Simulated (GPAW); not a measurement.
## Screening of a field by Ta2CS2 MXene monolayer

Wanted: the out-of-plane polarisability of Ta2CS2 MXene monolayer.

Main program and level: GPAW 26.7.0; GPAW, PAW setups; layer in a repeated cell with vacuum, relaxation of atoms and in-plane cell, in the first sound run; inputs show where later runs differ.

## Step 1: Set-up

The cell holds 5 atoms: 2 S, 2 Ta and 1 C. Its edges and angles: a = 3.226 Å, b = 3.226 Å, c = 24.116 Å, α = 90.0°, β = 90.0°, γ = 120.0°. Vacuum lies along c.

## Step 2: Relaxation

Forces are removed first; all later runs use this geometry.

run.py reads:

```python
import json
import numpy as np
from ase import Atoms
from ase.filters import FrechetCellFilter
from ase.optimize import BFGS
from gpaw import GPAW, PW

slab = Atoms(
    ['S', 'Ta', 'C', 'Ta', 'S'],
    positions=[
        [-0.00000, 1.86258, 9.00000],
        [1.61304, 0.93129, 10.78527],
        [0.00000, 0.00000, 12.05820],
        [-0.00000, 1.86258, 13.33112],
        [1.61304, 0.93129, 15.11640]],
    cell=[[3.22608, 0.0, 0.0], [-1.61304, 2.79387, 0.0], [0.0, 0.0, 24.1164]],
    pbc=[True, True, True])

slab.calc = GPAW(mode=PW(600), xc='PBE', kpts={'size': (12, 12, 1), 'gamma': True},
                 occupations={'name': 'fermi-dirac', 'width': 0.05}, nbands='160%',
                 convergence={'density': 1e-05}, maxiter=200,
                 symmetry={'tolerance': 1e-3}, txt='slab.txt')
result = {}
# The in-plane cell is free; stress needs a cell that repeats along all three vectors
path = []
opt = BFGS(FrechetCellFilter(slab, mask=[1, 1, 0, 0, 0, 1]), maxstep=0.2)
opt.attach(lambda: path.append((slab.get_potential_energy(), slab.positions.tolist(), slab.get_forces().tolist())))
result['relaxed'] = bool(opt.run(fmax=0.02, steps=45))
result['path'] = path
result['cell'] = slab.cell.tolist()
print('in-plane lattice', slab.cell.cellpar().round(4)[[0, 1, 5]])
energy = slab.get_potential_energy()
fermi = slab.calc.get_fermi_level()
v = slab.calc.get_electrostatic_potential().mean((0, 1)) - fermi
n = slab.calc.get_pseudo_density().mean((0, 1))
L = slab.cell[2, 2]
z = np.arange(len(v)) * L / len(v)
low, high = slab.positions[:, 2].min(), slab.positions[:, 2].max()
below, above = np.interp([low - 6.8, high + 6.8], z, v)
slopes = [np.interp(x, z, np.gradient(v, z)) for x in (low - 6.8, high + 6.8)]
eps = np.array([[slab.calc.get_eigenvalues(k, s) for k in range(len(slab.calc.get_ibz_k_points()))]
                for s in range(slab.calc.get_number_of_spins())]) - fermi
top, bottom = eps[eps < 0].max(), eps[eps > 0].min()
dipole = slab.get_dipole_moment()[2]
print(f'energy {energy:.4f} eV, Fermi level {fermi:.4f} eV, dipole {dipole:.5f} e A')
print(f'potential 6.8 A off the faces, from the Fermi level: lower {below:.4f} eV, upper {above:.4f} eV')
print(f'slope of the potential there: lower {slopes[0]:.5f}, upper {slopes[1]:.5f} eV/A')
print(f'nearest levels on the mesh: {top:.4f} and {bottom:.4f} eV')
print('magnetic moment', round(slab.get_magnetic_moment(), 3))
result.update(energy=energy, fermi=fermi, dipole=dipole, below=below, above=above, slopes=slopes, edges=[top, bottom],
              z=z.tolist(), v=v.tolist(), n=n.tolist(), positions=slab.positions.tolist(),
              forces=slab.get_forces(apply_constraint=False).tolist(), moments=slab.get_magnetic_moments().tolist())
json.dump(result, open('result.json', 'w'))
```

Command:

```console
$ OMP_NUM_THREADS=1 OPENBLAS_NUM_THREADS=1 python run.py
```

What it wrote:

```text
Step          Energy          fmax
BFGS:    0      -41.426828        1.796062
BFGS:    1      -41.511925        1.498123
BFGS:    2      -41.719034        1.392886
BFGS:    3      -41.763963        0.919194
BFGS:    4      -41.827154        0.528895
BFGS:    5      -41.836462        0.446386
BFGS:    6      -41.866967        0.073509
BFGS:    7      -41.867356        0.012611
in-plane lattice [  3.2885   3.2885 120.    ]
energy -41.8593 eV, Fermi level -0.1513 eV, dipole -0.00010 e A
potential 6.8 A off the faces, from the Fermi level: lower 5.3838 eV, upper 5.3840 eV
slope of the potential there: lower -0.00003, upper -0.00008 eV/A
nearest levels on the mesh: -0.0010 and 0.0016 eV
magnetic moment 0.0
```

Elapsed: 13 min, on 1 thread of Arm Neoverse V1, shared host; peak memory 0.57 GiB.

Numbers from this step:

* dipole along the normal: -1.00e-4 e·Å
* levels nearest the Fermi level on the mesh: -0.001017, 0.001627 eV from the Fermi level

Table of electrostatic potential energy of an electron (without an applied field's), less the Fermi level, planar mean by z:

```
z (Å)  electrostatic potential energy of an electron (without an applied field's), less the Fermi level, planar mean (eV)
  0.0                                                                                                                5.38
  0.5                                                                                                                5.38
  1.0                                                                                                                5.38
  1.5                                                                                                                5.38
  2.0                                                                                                                5.38
  2.5                                                                                                                5.38
  3.0                                                                                                                5.38
  3.5                                                                                                                5.38
  4.0                                                                                                                5.38
  4.5                                                                                                                5.38
  5.0                                                                                                                5.38
  5.5                                                                                                                5.38
  6.0                                                                                                                5.38
  6.5                                                                                                                5.38
  7.0                                                                                                                5.35
  7.5                                                                                                                5.20
  8.0                                                                                                                4.48
  8.5                                                                                                               0.927
  9.0                                                                                                               -11.9
  9.5                                                                                                               -12.9
 10.0                                                                                                               -5.78
 10.5                                                                                                               -15.5
 11.0                                                                                                               -21.0
 11.5                                                                                                               -10.5
 12.0                                                                                                               -12.1
 12.5                                                                                                               -9.39
 13.0                                                                                                               -19.0
 13.5                                                                                                               -18.6
 14.0                                                                                                               -6.85
 14.5                                                                                                               -9.75
 15.0                                                                                                               -15.5
 15.5                                                                                                              -0.922
 16.0                                                                                                                4.06
 16.5                                                                                                                5.12
 17.0                                                                                                                5.33
 17.5                                                                                                                5.37
 18.0                                                                                                                5.38
 18.5                                                                                                                5.38
 19.0                                                                                                                5.38
 19.5                                                                                                                5.38
 20.0                                                                                                                5.38
 20.5                                                                                                                5.38
 21.0                                                                                                                5.38
 21.5                                                                                                                5.38
 22.0                                                                                                                5.38
 22.5                                                                                                                5.38
 23.0                                                                                                                5.38
 23.5                                                                                                                5.38
 24.0                                                                                                                5.38
```

Pseudo valence density, planar mean against z:

```
z (Å)  pseudo valence density, planar mean (e/Å³)
  6.0                                      9.1e-5
  6.5                                      4.3e-4
  7.0                                     0.00213
  7.5                                      0.0107
  8.0                                      0.0535
  8.5                                       0.216
  9.0                                       0.389
  9.5                                       0.459
 10.0                                       0.436
 10.5                                       0.792
 11.0                                        1.18
 11.5                                       0.614
 12.0                                       0.557
 12.5                                       0.576
 13.0                                        1.03
 13.5                                       0.984
 14.0                                       0.453
 14.5                                       0.472
 15.0                                       0.376
 15.5                                       0.275
 16.0                                      0.0753
 16.5                                      0.0155
 17.0                                     0.00310
 17.5                                      6.3e-4
 18.0                                      1.3e-4
 18.5                                      2.8e-5
```

The relaxation lowered the energy of the cell by 0.441 eV (energies extrapolated to zero smearing; the optimiser's log prints free energies). The largest force left on a free atom is 0.013 eV/Å.

## Step 3: Plane waves, PBE

The work function is the vacuum plateau of the electrostatic potential less the Fermi level; a dipole layer lets the two faces have plateaus of their own.

This step: GPAW, PAW setups; slab in vacuum (GPAW 26.7.0).

The cell differs from the one that the last finished run ended in (c 24.116 → 23.625 Å).

Changes to run.py since step 2:

```diff
@@ -3,4 +3,2 @@
 from ase import Atoms
-from ase.filters import FrechetCellFilter
-from ase.optimize import BFGS
 from gpaw import GPAW, PW
@@ -10,23 +8,16 @@
     positions=[
-        [-0.00000, 1.86258, 9.00000],
-        [1.61304, 0.93129, 10.78527],
-        [0.00000, 0.00000, 12.05820],
-        [-0.00000, 1.86258, 13.33112],
-        [1.61304, 0.93129, 15.11640]],
-    cell=[[3.22608, 0.0, 0.0], [-1.61304, 2.79387, 0.0], [0.0, 0.0, 24.1164]],
-    pbc=[True, True, True])
+        [-0.00000, 1.89863, 9.00000],
+        [1.64426, 0.94931, 10.62508],
+        [0.00000, 0.00000, 11.81252],
+        [-0.00000, 1.89863, 12.99995],
+        [1.64426, 0.94931, 14.62504]],
+    cell=[[3.28852, -0.0, 0.0], [-1.64426, 2.84794, 0.0], [0.0, 0.0, 23.625]],
+    pbc=[True, True, False])
 
-slab.calc = GPAW(mode=PW(600), xc='PBE', kpts={'size': (12, 12, 1), 'gamma': True},
+slab.calc = GPAW(mode=PW(500), xc='PBE', kpts={'size': (12, 12, 1), 'gamma': True},
                  occupations={'name': 'fermi-dirac', 'width': 0.05}, nbands='160%',
                  convergence={'density': 1e-05}, maxiter=200,
+                 poissonsolver={'dipolelayer': 'xy'},
                  symmetry={'tolerance': 1e-3}, txt='slab.txt')
 result = {}
-# The in-plane cell is free; stress needs a cell that repeats along all three vectors
-path = []
-opt = BFGS(FrechetCellFilter(slab, mask=[1, 1, 0, 0, 0, 1]), maxstep=0.2)
-opt.attach(lambda: path.append((slab.get_potential_energy(), slab.positions.tolist(), slab.get_forces().tolist())))
-result['relaxed'] = bool(opt.run(fmax=0.02, steps=45))
-result['path'] = path
-result['cell'] = slab.cell.tolist()
-print('in-plane lattice', slab.cell.cellpar().round(4)[[0, 1, 5]])
 energy = slab.get_potential_energy()
```

What it wrote:

```text
energy -41.8445 eV, Fermi level -0.0430 eV, dipole 0.00053 e A
potential 6.8 A off the faces, from the Fermi level: lower 5.3901 eV, upper 5.3794 eV
slope of the potential there: lower 0.00001, upper -0.00001 eV/A
nearest levels on the mesh: -0.0010 and 0.0016 eV
magnetic moment 0.0
```

Wall time 1.8 min (1 thread); peak memory 0.28 GiB.

Numbers from this step:

```yaml
dipole_along_the_normal: 5.33e-4 e·Å
levels_nearest_the_fermi_level_on_the_mesh: -0.001004, 0.001588 eV from the Fermi level
upper_work_function: 5.379 eV
lower_work_function: 5.390 eV
```

The electrostatic potential energy of an electron (without an applied field's), less the Fermi level, planar mean oscillates, so the rows of the table below give means over windows of 1.7 Å about each position, cut where the curve ends. Its maxima inside the range that stand out by 2 % of the span (Å: eV): 9.7: -5.67, 11.4: -9.23, 12.2: -9.23, 13.9: -5.68. Its minima: 9.0: -17.4, 10.6: -21.9, 11.8: -12.3, 13.0: -21.9, 14.6: -17.4.

The electrostatic potential energy of an electron (without an applied field's), less the Fermi level, planar mean by z; means over each step:

```
z (Å)  electrostatic potential energy of an electron (without an applied field's), less the Fermi level, planar mean (eV)
 0.85                                                                                                                5.39
 2.55                                                                                                                5.39
 4.25                                                                                                                5.39
 5.95                                                                                                                5.38
 7.65                                                                                                                3.62
 9.35                                                                                                               -10.4
11.05                                                                                                               -15.1
12.75                                                                                                               -15.0
14.45                                                                                                               -9.38
16.15                                                                                                                4.35
17.85                                                                                                                5.37
19.55                                                                                                                5.38
21.25                                                                                                                5.38
22.95                                                                                                                5.38
```

Table of pseudo valence density, planar mean by z:

```
z (Å)  pseudo valence density, planar mean (e/Å³)
    5                                      9.2e-6
    6                                      2.0e-4
    7                                     0.00456
    8                                       0.112
    9                                       0.388
   10                                       0.504
   11                                       0.854
   12                                       0.558
   13                                        1.23
   14                                       0.446
   15                                       0.375
   16                                      0.0357
   17                                     0.00138
   18                                      6.2e-5
```

The potential is flat to 7.7e-6 eV/Å where it is read, so the vacuum is wide enough.

## Step 4: Field on

A uniform field along the normal polarises the slab; the atoms stay fixed, so this is the electronic response alone.

Changes to run.py since step 3:

```diff
@@ -4,2 +4,3 @@
 from gpaw import GPAW, PW
+from gpaw.external import ConstantElectricField
 
@@ -20,2 +21,3 @@
                  poissonsolver={'dipolelayer': 'xy'},
+                 external=ConstantElectricField(-0.2, [0, 0, 1]),
                  symmetry={'tolerance': 1e-3}, txt='slab.txt')
```

What it wrote:

```text
energy -41.8522 eV, Fermi level -0.0444 eV, dipole -0.07727 e A
potential 6.8 A off the faces, from the Fermi level: lower 4.6404 eV, upper 6.1332 eV
slope of the potential there: lower 0.00001, upper -0.00001 eV/A
nearest levels on the mesh: -0.0010 and 0.0016 eV
magnetic moment 0.0
```

It took 7.5 min on 1 thread; peak memory 0.61 GiB.

Numbers from this step:

* dipole along the normal: -0.07727 e·Å
* levels nearest the Fermi level on the mesh: -9.95e-4, 0.001593 eV from the Fermi level
* potential below the slab, the applied field's own ramp left out: 4.640 eV from the Fermi level
* potential above the slab, the applied field's own ramp left out: 6.133 eV from the Fermi level

The electrostatic potential energy of an electron (without an applied field's), less the Fermi level, planar mean oscillates, so the rows of the table below give means over windows of 1.7 Å about each position, cut where the curve ends. Its maxima inside the range that stand out by 2 % of the span (Å: eV): 9.7: -6.07, 11.4: -9.30, 12.2: -9.15, 13.9: -5.27. Its minima: 9.0: -17.9, 10.6: -22.1, 11.8: -12.3, 13.0: -21.6, 14.6: -16.8.

Electrostatic potential energy of an electron (without an applied field's), less the Fermi level, planar mean against z; means over each step:

```
z (Å)  electrostatic potential energy of an electron (without an applied field's), less the Fermi level, planar mean (eV)
 0.85                                                                                                                4.72
 2.55                                                                                                                4.64
 4.25                                                                                                                4.64
 5.95                                                                                                                4.63
 7.65                                                                                                                2.90
 9.35                                                                                                               -10.9
11.05                                                                                                               -15.2
12.75                                                                                                               -14.9
14.45                                                                                                               -8.87
16.15                                                                                                                5.07
17.85                                                                                                                6.13
19.55                                                                                                                6.13
21.25                                                                                                                6.13
22.95                                                                                                                6.08
```

The dipole is now -0.0773 e Å, against 5.3e-4 in the run without a field.

[end of part 1 of 2]

[Logs are printed without paths, hosts, clocks, repeated set-up lines and the standing remarks that a program may print on its own settings, such as how far it seeks lower states.]

[Hosts, paths, dates, database ids (printed as entryN), source tags and the programs' standing remarks are cut or masked in the printed files.]
